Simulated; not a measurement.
## What other settings do to the phonons of GeCl2 (model cell, started as rutile)

Which inputs matter for the phonons of GeCl2 (model cell, started as rutile), and which break the run?

Calculated with an electronic-structure code; DFT r2SCAN, scalar-relativistic, plane waves, PAW.

Most raw output is cut from this account.

The structure was built from a prototype and need not be the compound's stable phase.

## Step 1: Starting point

Symmetry: P4_2/mnm, No. 136, tetragonal system. The conventional cell has a = 6.321 Å, b = 6.321 Å, c = 3.945 Å, α = 90.00°, β = 90.00°, γ = 90.00°. Nearest to Ge lie 6 Cl at 2.67 Å. Nearest to Cl lie 3 Ge at 2.67 Å. Farther neighbours and most contacts between anions are not listed.

## Step 2: Linear response at the zone centre

The cell comes from relaxations at this level that are not shown. The zone centre comes first: it holds the modes that light can see, as far as symmetry allows. The response to a homogeneous field gives the Born charges and the dielectric tensor.

Contents of input.yaml:

```yaml
crystal:
  lattice:
    - [6.3207850091, 0.0, 0.0]
    - [0.0, 6.3207850091, 0.0]
    - [0.0, 0.0, 3.9452370847]
  atoms:
    - { symbol: Ge, position: [0.0, 0.0, 0.0] }
    - { symbol: Ge, position: [0.5, 0.5, 0.5] }
    - { symbol: Cl, position: [0.2986439101, 0.2986439101, 0.0] }
    - { symbol: Cl, position: [0.7013560899, 0.7013560899, 0.0] }
    - { symbol: Cl, position: [0.7986439101, 0.2013560899, 0.5] }
    - { symbol: Cl, position: [0.2013560899, 0.7986439101, 0.5] }
kpoints:
  mp_grid: { grid: [4, 4, 8] }
hamiltonian:
  xc: r2scan
scf:
  occupations: { method: fixed }
output:
  eigenvalues: true
phonons:
  method: dfpt
  dielectric: true
  rigid_motions: translations
```

The run is started by

```sh
$ dft run input.yaml --threads 8 --pin off --max-ram 14336MiB --backend cpu --events-out ev --progress --plain --runs-dir out
```

It took 4.4 min on 8 threads of Arm Neoverse N1, shared host; peak memory 3.9 GiB; 34 min of CPU time.

This step gave:

```
gap on the k-mesh                                       : 2.197 eV
volume per atom                                         : 26.27 Å³
sum-rule residual before enforcement                    : 1.34e-4 eV/Å²
miss of the charge sum rule                             : 0.004620 e
estimated error of the dielectric tensor                : 0.02094
estimated error of the Born charges                     : 0.02502 e
point group                                             : 4/mmm
highest optical mode at the zone centre (no LO-TO term) : 246.9 cm⁻¹
lowest optical zone-centre mode                         : -100.9 cm⁻¹
mean high-frequency dielectric constant                 : 5.398
largest Born charge (third of the trace)                : 4.091 e
top of the zone-centre spectrum with the field          : 257.4 cm⁻¹
```

Without the LO-TO term. Patterns of degenerate modes are one choice out of their space. Modes at Γ, with each element's share of the kinetic energy (negative means imaginary):

```tsv
mode	frequency (cm⁻¹)	symmetry	Ge %	Cl %
1	-100.9	Eu	36	64
2	-100.9	Eu	36	64
3	-98.5	B1u	66	34
4	-19.1	B1g	0	100
5	0.0	acoustic	51	49
6	0.0	acoustic	51	49
7	0.0	acoustic	51	49
8	16.5	A2u	49	51
9	70.5	B1u	34	66
10	77.9	Eu	23	77
11	77.9	Eu	23	77
12	107.0	A2g	0	100
13	150.4	Eg	0	100
14	150.4	Eg	0	100
15	177.7	Eu	91	9
16	177.7	Eu	91	9
17	199.1	A1g	0	100
18	246.9	B2g	0	100
```

Displacements in mode 2 (-100.9 cm⁻¹), the largest set to 1:
```
Ge1  0.73  0.71  0.00
Ge2  0.18  0.11  0.00
Cl3 -0.99 -1.00  0.00
Cl4 -0.99 -1.00  0.00
Cl5  0.06  0.16  0.00
Cl6  0.06  0.16  0.00
```

Displacements in mode 17 (199.1 cm⁻¹), the largest set to 1:
```
Ge1  0.00  0.00  0.00
Ge2  0.00  0.00  0.00
Cl3  1.00  1.00  0.00
Cl4 -1.00 -1.00  0.00
Cl5  1.00 -1.00  0.00
Cl6 -1.00  1.00  0.00
```

Before it was imposed, the acoustic sum rule was missed by 1.3e-4 eV/Å² and the charge sum rule by 0.0046 e. Small misses are needed for a sound result but don't prove that mesh and cutoff are converged. The lowest optical mode is imaginary, 100.9i cm⁻¹, so the energy falls along it.

The log warns of the k mesh: “the force constants stand on the 4×4×8 k-mesh, whose period is 12.92 times the interband length at k = (0.0000, -0.5000, -0.5000), direct gap 2.934 eV, under 14: take them and everything formed from them as unconverged”.

## Step 3: The dispersion

The mesh has a single point along some directions, so zone-edge points there are not solved. Linear response on a 1×1×2 q mesh gives force constants as far as a supercell of that size would, and the tensors from the zone-centre run are typed in so that the long-range dipole term is interpolated apart.

input.yaml, the sections that differ from step 2:

```yaml
phonons:
  method: dfpt
  qmesh: [1, 1, 2]
  temperatures: { t_max: 1000, t_step: 50 }
  qpath:
    path:
      - [[0.0, 0.0, 0.0], [0.0, 0.5, 0.0], [0.5, 0.5, 0.0], [0.0, 0.0, 0.0], [0.0, 0.0, 0.5], [0.0, 0.5, 0.5], [0.5, 0.5, 0.5], [0.0, 0.0, 0.5]]
      - [[0.0, 0.5, 0.0], [0.0, 0.5, 0.5]]
      - [[0.5, 0.5, 0.0], [0.5, 0.5, 0.5]]
    npoints: 10
  non_analytic_term:
    high_frequency_dielectric_tensor: [[5.5075, 0.0, 0.0], [0.0, 5.5075, 0.0], [0.0, 0.0, 5.1782]]
    born_effective_charges:
      - { species: Ge, tensor: [[4.0385, 0.7144, 0.0], [0.7144, 4.0385, 0.0], [0.0, 0.0, 4.1972]] }
      - { species: Ge, tensor: [[4.0385, -0.7144, 0.0], [-0.7144, 4.0385, 0.0], [0.0, 0.0, 4.1972]] }
      - { species: Cl, tensor: [[-2.0193, -1.7481, 0.0], [-1.7481, -2.0193, 0.0], [0.0, 0.0, -2.0986]] }
      - { species: Cl, tensor: [[-2.0193, -1.7481, 0.0], [-1.7481, -2.0193, 0.0], [0.0, 0.0, -2.0986]] }
      - { species: Cl, tensor: [[-2.0193, 1.7481, 0.0], [1.7481, -2.0193, 0.0], [0.0, 0.0, -2.0986]] }
      - { species: Cl, tensor: [[-2.0193, 1.7481, 0.0], [1.7481, -2.0193, 0.0], [0.0, 0.0, -2.0986]] }
    source: "zone-centre run at this cell"
# crystal, kpoints, hamiltonian, scf, output: as in step 2
```

The job ended after 4.8 min (8 threads; peak memory 3.6 GiB).

This step gave:

```yaml
sum_rule_residual_before_enforcement: 1.31e-4 eV/Å²
lowest_mode_on_the_q_mesh_acoustic_modes_at_gamma_apart: -104.7 cm⁻¹
highest_frequency_at_a_solved_wavevector_no_lo_to_term_at_gamma: 246.9 cm⁻¹
```

Frequencies (cm⁻¹) solved at each irreducible wavevector; negative means imaginary. Frequencies by wavevector, by row:

```tsv
q in reciprocal lattice units	star	mode 1	mode 2	mode 3	mode 4	mode 16	mode 17	mode 18
0 0 0	1	-100.9	-100.9	-98.5	-19.1	177.7	199.1	246.9
0 0 -0.5	1	-104.7	-104.7	64.2	64.2	141.8	209.6	209.6
```

Symmetry leaves 2 wavevectors to solve. The lowest mode among them, the acoustic zeros apart, lies at q = (0, 0, -0.5) and is imaginary, 104.7i cm⁻¹, so the energy falls along it.

## Step 4: Test: looser force threshold

The change under test: looser force threshold. Small displacements give small forces, which a loose threshold can swamp. Against the base run the input also has finite displacements, to which this key belongs, in place of linear response, in the unit cell, no typed dielectric and Born tensors and a cap on SCF iterations.

input.yaml, the sections that differ from step 3:

```yaml
scf:
  occupations: { method: fixed }
  max_iter: 50
phonons:
  method: fd
  supercell: [1, 1, 1]
  dr2_threshold: 0.0001
  amplitude: 0.002
# crystal, kpoints, hamiltonian, output: as in step 3
```

The job ended after 28 s (8 threads; peak memory 1.3 GiB).

The run finished. A setting was moved off its sound value on purpose, so it serves as a test and not as the result.

The fault put into the input: a force threshold too loose for the displacement.

## Step 5: Test: a typed displacement of 0.03 Å

The change under test: a typed displacement of 0.03 Å. A short step drowns in force noise and a long one picks up anharmonic terms. Against the base run the input also has finite displacements, to which this key belongs, in place of linear response, in the unit cell and no typed dielectric and Born tensors.

Edit input.yaml of step 4 so:

```diff
@@ -18,3 +18,2 @@
   occupations: { method: fixed }
-  max_iter: 50
 output:
@@ -24,3 +23,2 @@
   supercell: [1, 1, 1]
-  dr2_threshold: 0.0001
-  amplitude: 0.002
+  amplitude: 0.03
```

Elapsed: 49 s, on 8 threads; peak memory 1.3 GiB; 6.4 min of CPU time.

This step gave:

```yaml
sum_rule_residual_before_enforcement: 0.002201 eV/Å²
highest_optical_mode_at_the_zone_centre_no_lo_to_term: 247.0 cm⁻¹
lowest_optical_zone_centre_mode: -100.7 cm⁻¹
```

Without the LO-TO term. Patterns of degenerate modes are one choice out of their space. Modes at Γ, with each element's share of the kinetic energy (negative means imaginary):

```tsv
mode	frequency (cm⁻¹)	symmetry	Ge %	Cl %
1	-100.7	Eu	36	64
2	-100.7	Eu	36	64
3	-98.3	B1u	66	34
4	-19.3	B1g	0	100
5	0.0	acoustic	51	49
6	0.0	acoustic	51	49
7	0.0	acoustic	51	49
8	17.6	A2u	49	51
9	70.6	B1u	34	66
10	77.9	Eu	23	77
11	77.9	Eu	23	77
12	107.0	A2g	0	100
13	150.4	Eg	0	100
14	150.4	Eg	0	100
15	177.7	Eu	91	9
16	177.7	Eu	91	9
17	199.2	A1g	0	100
18	247.0	B2g	0	100
```

With finite displacements and a typed displacement of 0.03 Å in place of linear response, the modes at Γ move by up to 1.1 cm⁻¹.

## Step 6: Summary of results

```yaml
highest_optical_mode_at_the_zone_centre_no_lo_to_term_base: 247 cm⁻¹
lowest_optical_zone_centre_mode_base: -101 cm⁻¹
highest_optical_mode_at_the_zone_centre_no_lo_to_term_a_typed_displacement_of_0p03_a: 247 cm⁻¹
lowest_optical_zone_centre_mode_a_typed_displacement_of_0p03_a: -101 cm⁻¹
```

In words: Of the tests that ran, the largest move (29.2 cm⁻¹) comes with looser force threshold. With finite displacements and looser force threshold in place of linear response, the modes at Γ move by up to 29.2 cm⁻¹, and the result is not to be trusted. With finite displacements and a typed displacement of 0.03 Å in place of linear response, the modes at Γ move by up to 1.1 cm⁻¹. The base run itself has imaginary modes: it ran to its end, but the structure is not a minimum. With the field response the log warns that the k mesh is coarse for the force constants too, so the frequencies may not be converged. The q mesh is too sparse to interpolate, so only the solved wavevectors are given. The program warns that the interpolation holds no quadrupole term, so branches close to Γ can be off in this crystal. The starting cell was built on a prototype and not taken from a measurement, so the phase need not exist. These are harmonic frequencies at zero temperature: anharmonic shifts, linewidths and thermal expansion are left out.

[Logs are printed without paths, hosts, clocks, repeated set-up lines and the standing remarks that a program may print on its own settings, such as how far it seeks lower states.]

[Hosts, paths, dates, database ids (printed as entryN), source tags and the programs' standing remarks are cut or masked in the printed files.]
